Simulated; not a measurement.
# Generalised stacking fault on (111) (shuffle set) of a GaAs-GaSb solid solution (48 atoms): cheaper and dearer calculations compared, part 3 of 3

One fixed geometry of generalised stacking fault on (111) (shuffle set) of a GaAs-GaSb solid solution (48 atoms) is solved on a ladder of settings. A setting counts as converged where the r.m.s. difference of forces stays under 1 % of the r.m.s. force.

Kohn-Sham DFT, PBE, PAW (set soft_2), plane waves.

The cell: 24 Ga, 10 Sb and 14 As. The host structure and its lattice constant were typed by rule, without a check against the phase diagram. The levels lack spin–orbit coupling.

So far. Step 7 (Norm-conserving potentials (1143 eV)): Forces differ from the reference by 2.0 meV/Å r.m.s., 0.39 % of their size; the pressure by +0.075 GPa. It took 3 min and 16 cycles; the reference's time can't be set against it, since the two runs asked for unlike analyses. Step 8 (Cutoff 350 eV): Forces differ from the reference by 0.78 meV/Å r.m.s., 0.15 % of their size, well within a tolerance of 1 %; the energy by +5.6 meV/atom and the pressure by +0.059 GPa.

## (10) What the reference run shows (continued)

Valence density in the ca plane at fractional y = 0.000, with atoms of Ga and As and Sb within 0.2 Å of it. It is the smooth field of the valence electrons, not physical close to the nuclei.

Ten steps, logarithmic in the rise over the least value, from '0' (0 e/Å³) to '9' (28 e/Å³), each cell a mean:
```
13698521000000000000001111000000010000001111
12466421000000000000001222100011111000001111
01233210000000000000001466311122221000000111
00111110000000000000002599521246632100000000
00001100000000000000001489522258863100000000
00000000000011100000001244311257863100000000
00000000000111110000001111111135542100000000
00011100000111111000011111000012221100000000
11121110000011111000011110000001111000000000
12344210000001110000011110000000011000000000
13687410000000000000001110000000000000001111
13799520000000000000001111000000000000011121
12477410000000000000001222100011111000001121
01233210000000000000001466311122211000001111
00111110000000000000002599521246631000000011
00001100000000000000001488521269962100000000
00000000000011100000001234311258962100000000
00000000000111110000001111111125642100000000
00111100000111111000001110000012221000000000
11222110000011111000001100000001111000000000
12344210000001110000001100000000010000000000
23687420000000000000001110000000000000001111
```
Columns run along c (16.0 Å, from fractional 0.00 to 0.78 of the cell), rows up along a (8.3 Å). Atoms in or near the plane, at fractional coordinates: As at (0.06, 0.47), Sb at (0.06, 0.97), Ga at (0.44, 0.32), As at (0.56, 0.27), Ga at (0.44, 0.82), Sb at (0.56, 0.76).

Mean Löwdin charges: As -0.03, Ga -0.10, Sb +0.39 e. Charges this small depend on the projection, at times even in sign. The charge on Ga changes by -0.096 e for each Sb neighbour that takes the place of another kind, on average. Just under the Fermi level the largest share is As p (47 % of the projected weight), just over it Ga s (33 % of the projected weight).

## (11) Structure statistics

Bonds and neighbours are counted at the geometry of the runs.

Density 5.46 g/cm³, 24.96 Å³ an atom.

Pair distribution functions g(r), in bins of 0.2 Å:

```csv
r (Å),total,Ga-Ga,Ga-As,Ga-Sb,As-As,As-Sb,Sb-Sb
2.50,5.95,0.00,12.00,11.80,0.00,0.00,0.00
2.70,0.24,0.00,0.41,0.57,0.00,0.00,0.00
2.90,0.00,0.00,0.00,0.00,0.00,0.00,0.00
3.10,0.00,0.00,0.00,0.00,0.00,0.00,0.00
3.30,0.00,0.00,0.00,0.00,0.00,0.00,0.00
3.50,0.00,0.00,0.00,0.00,0.00,0.00,0.00
3.70,0.00,0.00,0.00,0.00,0.00,0.00,0.00
3.90,0.23,0.45,0.00,0.00,0.00,0.70,0.65
4.10,6.55,13.15,0.00,0.00,13.70,13.20,11.75
4.30,0.11,0.00,0.16,0.22,0.00,0.00,0.54
4.50,0.38,0.32,0.34,0.57,0.24,0.17,0.93
4.70,0.02,0.00,0.00,0.09,0.00,0.00,0.00
4.90,4.51,0.00,9.30,8.61,0.00,0.00,0.00
5.10,0.19,0.00,0.27,0.52,0.00,0.00,0.00
5.30,0.11,0.23,0.00,0.00,0.00,0.35,0.33
5.50,0.06,0.00,0.10,0.13,0.00,0.00,0.00
5.70,0.00,0.00,0.00,0.00,0.00,0.00,0.00
5.90,1.59,3.10,0.04,0.17,3.13,3.39,2.23
6.10,0.09,0.00,0.22,0.10,0.00,0.00,0.00
6.30,2.69,0.16,5.20,5.25,0.00,0.25,0.23
6.50,0.16,0.15,0.17,0.14,0.11,0.08,0.44
6.70,0.14,0.11,0.19,0.09,0.00,0.22,0.21
6.90,0.19,0.38,0.03,0.13,0.20,0.35,0.00
7.10,4.13,7.97,0.14,0.28,8.55,8.03,7.59
7.30,0.26,0.40,0.19,0.19,0.36,0.19,0.35
7.50,1.54,0.18,2.92,2.84,0.00,0.36,0.34
7.70,1.00,0.11,1.98,1.78,0.00,0.17,0.16
7.90,0.22,0.21,0.20,0.25,0.23,0.22,0.15
```

Bonds by pair of elements; cutoffs follow the first minimum of g(r), held within bounds set by covalent radii, and pairs that aren't listed don't count as bonded:

```csv
pair A-B,cutoff (Å),bonds,mean length (Å),spread (Å),shortest (Å),B about A,A about B
Ga-As,2.98,56,2.53,0.021,2.50,2.33,4
Ga-Sb,3.05,40,2.54,0.024,2.50,1.67,4
```

How many atoms have how many bonded neighbours:

```csv
element,mean,4
As,4,14
Ga,4,24
Sb,4,10
```

Rings of the network by King's shortest-path rule, up to 12 atoms, one path for each pair of neighbours; H, halogens, alkali and alkaline-earth atoms are left out, and the last column divides by all other atoms, bonded or not:

```csv
ring size (atoms),rings,per network atom
6,95,1.98
```

By these cutoffs all As atoms have 4, all Ga atoms have 4 and all Sb atoms have 4 bonded neighbours. All rings counted have 6 atoms.

A closer look about Ga3, which bears the longest force: 10 atoms, nearest first, numbered in the order of the input, with positions taken from that point.

```csv
atom,x,y,z,distance (Å),bonds,Löwdin charge (e),Fx,Fy,Fz (eV/Å)
Ga3,0.00,0.00,0.00,0.00,4,-0.14,-1.11,0.77,0.95
Sb2,0.00,-2.37,-0.83,2.51,4,0.38,0.35,0.12,-0.84
As10,-2.06,1.21,-0.84,2.53,4,-0.04,0.52,0.00,-0.16
As4,-0.01,0.03,2.54,2.54,4,-0.03,0.14,0.06,-0.13
Sb22,2.07,1.22,-0.84,2.54,4,0.37,0.45,-0.02,-0.31
Ga21,-1.36,1.21,-3.36,3.82,4,-0.14,-0.64,-1.14,0.91
Ga23,2.06,-3.55,0.01,4.10,4,-0.13,1.03,0.33,0.91
Ga11,-2.06,-3.56,0.00,4.11,4,-0.04,-1.30,-0.76,0.60
Ga25,2.08,-1.16,3.36,4.12,4,-0.04,-0.14,-0.05,-0.96
Ga7,-4.13,-0.01,0.01,4.13,4,-0.03,0.80,-0.50,0.35
```

The column of bonds counts only the pairs Ga-As within 2.98 Å, Ga-Sb within 3.05 Å; other neighbours, such as metal atoms beside each other in a compound, aren't counted, and periodic images can show an atom twice.

## (12) Summary of results

```yaml
free_energy_per_atom: -4658.9838 eV/atom
density: 5.46 g/cm³
pressure: 3.55 GPa
r_m_s_force_component: 0.5162 eV/Å
wall_time_of_the_7_dft_runs: 10 min
```

What this shows: No finished run tests a higher cutoff or a denser k-mesh on its own, so convergence there is open, and in a cell without a clear gap sampling can be the largest error. Of the numerical variants, support functions high (0.018 %), cutoff 350 eV (0.15 %) and cutoff 300 eV (0.74 %) stay within 1 % of the reference. Among the changes of functional, dispersion, potentials or spin set against this reference, functional RPBE moves the forces most, by 11 meV/Å r.m.s. (2.2 %). At 48 atoms the run with support functions high takes roughly 6.5 times the time of plane waves (whose run also made extra analyses, so the like-for-like ratio is larger), in 18 SCF cycles against 8. Differences between support functions and plane waves include what basis error the plane-wave run still has.

Counting bands leaves a spacing of only 0.076 eV (on the run's k-points), which the smearing bridges: 3 levels are partly filled by over 2 %, so a gap, if any, is small at this level. With the cutoffs above, all As atoms have 4, all Ga atoms have 4 and all Sb atoms have 4 bonded neighbours.

What to keep in mind: The geometry was built by rule, was displaced at random and isn't relaxed at this level: its force components are 0.52 eV/Å r.m.s. The pressure of 3.6 GPa belongs to a cell and atoms that aren't relaxed at this level.

Measured cost of this study's runs, whether or not they are used above (Ga12Sb5As7, 48 atoms, k-mesh 2×2×1), all on 8 threads of Arm Neoverse V2, shared host:

| run | level | cutoff | wall time |
| --- | --- | --- | --- |
| SCF and DOS | PBE | 420 eV | 39 s |
| SCF | PBE, high-accuracy support functions | 420 eV | 4.3 min |
| SCF and DOS (altered settings) | PBE | 300 eV | 23 s |
| SCF and DOS | RPBE | 420 eV | 39 s |
| SCF and DOS | PBE+D4 | 420 eV | 38 s |
| SCF and DOS | PBE | 1142.9 eV | 3 min |
| SCF and DOS | PBE | 350 eV | 29 s |

[Logs are printed without paths, hosts, clocks, repeated set-up lines and the standing remarks that a program may print on its own settings, such as how far it seeks lower states.]

[Hosts, paths, dates, database ids (printed as entryN), source tags and the programs' standing remarks are cut or masked in the printed files.]
